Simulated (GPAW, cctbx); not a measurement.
# How far are the atoms of YTe from free atoms?

Question: by how much does bonding change the X-ray structure factors of YTe, how firmly does DFT give the change, and what does a routine refinement make of it?

The structure was built from the rock-salt structure type, with a starting volume within about 10 % of a database entry's, and then relaxed; it need not be the stable form. All numbers below are calculated.

### 1. Relax the structure

The density hangs on the geometry, so cell and atoms are relaxed first, with the symmetry held. The cutoff is set higher than for the density because stress converges slowly with plane waves.

Settings: GPAW 26.7.0, PBE, 570 eV, 5×5×5 k-points, Fermi–Dirac width 0.1 eV, BFGS to 0.03 eV/Å.

```text
cell
1.0
     0.000000000    3.095396667    3.095396667
     3.095396667    0.000000000    3.095396667
     3.095396667    3.095396667    0.000000000
Y Te
1 1
Direct
0.000000000 0.000000000 0.000000000
0.500000000 0.500000000 0.500000000
```

```console
$ OMP_NUM_THREADS=1 mpirun -n 4 gpaw python run.py > gpaw.log
```

```text
BFGS:    0      -10.597264        0.159769
BFGS:    1      -10.598183        0.122039
BFGS:    2      -10.599382        0.001399
cell  4.3564 4.3564 4.3564  60.00 60.00 60.00
volume 58.463 A^3, largest force 0.000 eV/A, largest stress 0.01 GPa
```

After 2 steps the volume has changed by -1.4 % and the energy by -0.002 eV; the largest stress left is 0.01 GPa. It took 8.1 s on 4 cores of Arm Neoverse V2 (shared host), peak memory 0.67 GiB.

Relaxed structure: Fm-3m (no. 225), a = 6.1609 Å, b = 6.1609 Å, c = 6.1609 Å, α = 90.00°, β = 90.00°, γ = 90.00°.

```
atom  mult.    x  y  z
 Te1      4  1/2  0  0
  Y1      4    0  0  0
```

### 2. The all-electron density

X-rays see the whole electron density, so the PAW density is rebuilt with its core regions. Subtracting spherical free atoms from the same code cancels the cores and leaves the deformation density Δρ, the part due to bonding.

Settings: PBE, 450 eV, 7×7×7 k-points, Fermi–Dirac width 0.1 eV; primitive cell of 2 atoms.

```console
$ OMP_NUM_THREADS=1 mpirun -n 4 gpaw python run.py > gpaw.log
```

```text
|iter:   1|       0s |  -10.559294 | -0.22 |       |
|iter:   2|       0s |  -10.560077 | -2.04 | -1.40 |
|iter:   3|       1s |  -10.546498 | -1.70 | -1.43 |
...
|iter:   6|       1s |  -10.545248c| -5.46 | -3.28 |
|iter:   7|       2s |  -10.545248c| -7.10 | -3.87 |
|iter:   8|       2s |  -10.545248c| -8.09c| -4.39c|
```

```text
grid (48, 48, 48)  electrons 91.000  moved by bonding 0.330 e
deformation density beyond 0.5 A of the nuclei: max 0.034, min -0.047 e/A^3
atom        x       y       z   Voronoi charge  moment
Te1    0.5000  0.5000  0.5000     -0.190       0.00
Y 2    0.0000  0.0000  0.0000      0.190       0.00
mean inner potential of superposed free atoms 18.876 V
total magnetic moment 0.000 muB
```

Deformation density in a plane through the shortest contact of the Te atom at the origin, in 0.01 e/Å³ (clipped at ±99); x from -1.6 to 4.7 Å, y from 2.4 down to -2.4 Å:

```text
  1  -1  -1   2   1   2  -2   0   2   1  -1  -3  -2   1   2   0
  0  -1  -1  -1  -1  -1  -1  -1   1   2   2   3   3   2   1   0
  0   0   0   1   2   1   0   0   0   1   2   3   2   1   0   0
  0   1   2   3   3   2   1   0  -1  -1  -1   0   0  -1  -1   0
  0   2   1   0   0   0   2   1  -1  -2   0   2   1  -2  -1   1
  1   3  -1  -3   .  -4   1   3   0  -1   1   .  -3   1  -1   2
  2   3  -1   .   .  -2   1   3   1   0  -5   .   .   2   0   3
  1   3  -1  -3   .  -4   1   3   0  -1   1   .  -3   1  -1   2
  0   2   1   0   0   0   2   1  -1  -2   0   2   1  -2  -1   1
  0   1   2   3   3   2   1   0  -1  -1  -1   0   0  -1  -1   0
  0   0   0   1   2   1   0   0   0   1   2   3   2   1   0   0
  0  -1  -1  -1  -1  -1  -1  -1   1   2   2   3   3   2   1   0
  1  -1  -1   3   1   2  -2   0   2   1  -1  -3  -2   1   2   1
```

Atoms in or within 0.15 Å of the plane: Te (0.0, 0.0), Y (3.1, 0.0) Å. Dots mark points within about 0.45 Å of a nucleus; large values next to them are atomic features.

Te gains most (-0.19 e) and Y loses most (+0.19 e), as electronegativity suggests. Such charges fall far short of formal ones, since overlapping free atoms already put density on their neighbours. Along the shortest contact from the Te atom at the map's origin, Te–Y at 3.08 Å, Δρ is +0.02 e/Å³ at the midpoint and highest, +0.03, 1.28 Å from Te (points within 0.5 Å of a nucleus left out): little piles up between the atoms. Point values carry grid noise of about 0.01 e/Å³. The run needed 8 iterations, 5.8 s.

### 3. From the density to structure factors

The Fourier components of Δρ, added to those of the free atoms, give the static X-ray structure factors; the Mott–Bethe relation turns them into the Fourier components V of the potential that fast electrons feel.

```text
static structure factors of the conventional cell: F in electrons, V (Mott-Bethe) in volts
   h  k  l      d  |F| table  |F| free   |F| DFT   change   |V| free  |V| DFT  change %
   1  1  1  3.5570    48.607    48.581    48.900    0.319     0.848    0.769     -9.3
   0  2  0  3.0804   305.396   305.566   305.666    0.100    10.868   10.850     -0.2
   0  2  2  2.1782   276.921   276.931   276.624   -0.307     8.097    8.126      0.4
   1  3  1  1.8576    39.817    39.883    39.545   -0.338     0.820    0.842      2.8
   2  2  2  1.7785   257.076   257.126   256.799   -0.327     6.626    6.646      0.3
   0  4  0  1.5402   241.714   241.794   241.979    0.186     5.682    5.674     -0.2
   1  3  3  1.4134    35.857    35.697    35.756    0.059     0.638    0.636     -0.4
   0  4  2  1.3776   229.193   229.275   229.279    0.004     5.012    5.011     -0.0
   2  4  2  1.2576   218.649   218.724   218.688   -0.036     4.503    4.505      0.0
   3  3  3  1.1857    32.333    32.257    32.400    0.143     0.544    0.540     -0.7
   1  5  1  1.1857    32.333    32.257    32.507    0.250     0.544    0.537     -1.3
   0  4  4  1.0891   201.628   201.682   201.688    0.005     3.774    3.774     -0.0
   1  5  3  1.0414    29.163    29.279    29.444    0.164     0.483    0.479     -0.7
   2  4  4  1.0268   194.588   194.630   194.635    0.005     3.500    3.500     -0.0
```

The largest X-ray change is -0.34 e on 131, 0.8 % of |F|. For electrons V goes as (Z − F)/g², so a change of F counts against Z − F, which is small at low angle and wherever the atoms' terms cancel: |V| of 111 moves by -9.3 % (0.85 to 0.77 V) against +0.7 % in |F|. The last three rows still change by up to 0.16 e, so the effect has not died out in this range. The tabulated Hartree–Fock atoms differ from the free DFT atoms by up to 0.17 e, so the choice of reference atom matters too.

### 4. The functional ladder

The same geometry is run with other functionals, to see whether the bonding signal is larger than the spread between approximations. Free atoms are LDA for LDA and PBE otherwise; meta-GGAs and hybrids keep PBE cores. Any other changed setting is in the row's label.

| run | ΔF 131 (e) | ΔF 222 (e) | ΔF 111 (e) | q(Te) (e) | moved (e) | time |
| --- | --- | --- | --- | --- | --- | --- |
| PBE | -0.338 | -0.327 | +0.319 | -0.190 | 0.330 | 5.8 s |
| LDA | -0.319 | -0.337 | +0.319 | -0.187 | 0.325 | 5.1 s |
| revPBE | -0.356 | -0.317 | +0.326 | -0.198 | 0.350 | 5.7 s |
| r2SCAN | -0.431 | -0.368 | +0.455 | -0.252 | 0.398 | 15 s |
| PBE 300 eV | -0.336 | -0.325 | +0.319 | -0.189 | 0.317 | 4.4 s |
| PBE 650 eV | -0.339 | -0.325 | +0.320 | -0.190 | 0.332 | 7.3 s |
| PBE 3×3×3 | -0.352 | -0.348 | +0.337 | -0.198 | 0.346 | 4.4 s |
| PBE 1×1×1 (unsound) | -0.854 | -0.968 | +1.922 | -0.737 | 1.093 | 4.3 s |

At the base's settings ΔF(131) spans -0.431 to -0.319 e, a spread of 33 % of the PBE value; over the three listed reflections the spread is at most 43 %, so the sign holds and the size hangs on the functional. The run marked unsound (k-mesh far too coarse) misses ΔF(131) by 0.516 e. Times are from shared hosts.

### 5. Refining ordinary atoms against data with bonding

Routine crystallography fits spherical atoms. To see the bias, intensities are simulated from tabulated atoms plus the DFT change ΔF, so that bonding alone can misfit (2732 reflections of the full sphere, merged to the counts below, to 0.45 Å, 1 % proportional noise plus counting noise, assumed isotropic U as listed, Δρ smeared by the mean U) and refined with cctbx over different ranges.

```
                    range  data      R1  GooF  U Te1 (true 0.0077)  U Y1 (true 0.0086)  largest shift (Å)  Δρ max, min (e/Å³)
                 all data    98  0.0022  1.10               0.0077              0.0086             0.0000         0.14, -0.25
 low resolution, d > 0.84    22  0.0019  1.13               0.0076              0.0086             0.0000         0.08, -0.06
     high order, d < 0.75    71  0.0024  1.08               0.0077              0.0086             0.0000         0.13, -0.21
occupancies free, d > 0.7    34  0.0018  1.07               0.0077              0.0085             0.0000         0.09, -0.06
```

With all data GooF is 1.10, so at this noise the bonding hardly shows; the top residual peak, near noise level, lies 1.48 Å from Te and 2.53 Å from Y. No U is off by more than 3 s.u. at low resolution. Symmetry fixes every coordinate, so the shifts are zero by construction. With Te1 held at 1 and the scale free, the other occupancies refine to Y1 0.999(0.001), within three s.u. of full.

### 6. Answer

Bonding moves 0.33 e in the primitive cell of YTe and changes the structure factors of the conventional cell in the table above by at most 0.34 e (131, 0.8 %). The shortest bond, Te–Y, has Δρ = +0.02 e/Å³ at its midpoint. At the base's settings ΔF(131) spans -0.431 to -0.319 e, a spread of 33 % of the PBE value; over the three listed reflections the spread is at most 43 %, so the sign holds and the size hangs on the functional. With all data GooF is 1.10, so at this noise the bonding hardly shows. Limits: static density, frozen cores, no spin–orbit coupling.

[Outputs are excerpts: Python notices, other lines and further rows are left out; steps that failed or that the build refused (PBEsol, TPSS) are not shown.]

[Logs are printed without paths, hosts, clocks, repeated set-up lines and the standing remarks that a program may print on its own settings, such as how far it seeks lower states.]
